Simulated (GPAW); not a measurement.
Computed results, one entry a study.

```
H/Ta(110): simulated STM images
1.0
     2.34052   -1.65500    0.00000
     2.34052    1.65500    0.00000
     0.00000    0.00000   26.34561
Ta H
4 1
Direct
  0.00000 0.00000 0.34161
  0.50000 0.50000 0.43045
  0.99877 0.99877 0.51920
  0.50024 0.50024 0.60750
  0.85668 0.85668 0.64744
# method: GPAW, PAW setups; slab in vacuum (and 1 further level or step)
# program: GPAW 26.7.0
# settings of one run: mode pw, cutoff 500 eV, PBE, k mesh (12, 12), fermi-dirac smearing, smearing width 0.1 eV, nbands 160, dipole on, probe 6.8 Å, height 3.5 Å, STM (-1, 1) V
# cost: 2 runs, 53 min in all on 1 thread of Arm Neoverse V2, shared host (the runs of this entry)
# notes: The images are of Tersoff-Hamann type: an s-wave tip, no tip-sample forces, heights closer than in a microscope. The in-plane lattice was kept as typed, which isn’t the functional’s own and leaves some strain; spin-orbit coupling and temperature are left out.
# work function, upper and lower face: 4.347 and 4.783 eV
# dipole along the normal: 0.0185 e Å
# corrugation at -1 V: 0.0298 Å
# corrugation at 1 V: 0.0265 Å
```

[Logs are printed without paths, hosts, clocks, repeated set-up lines and the standing remarks that a program may print on its own settings, such as how far it seeks lower states.]

[Hosts, paths, dates, database ids (printed as entryN), source tags and the programs' standing remarks are cut or masked in the printed files.]
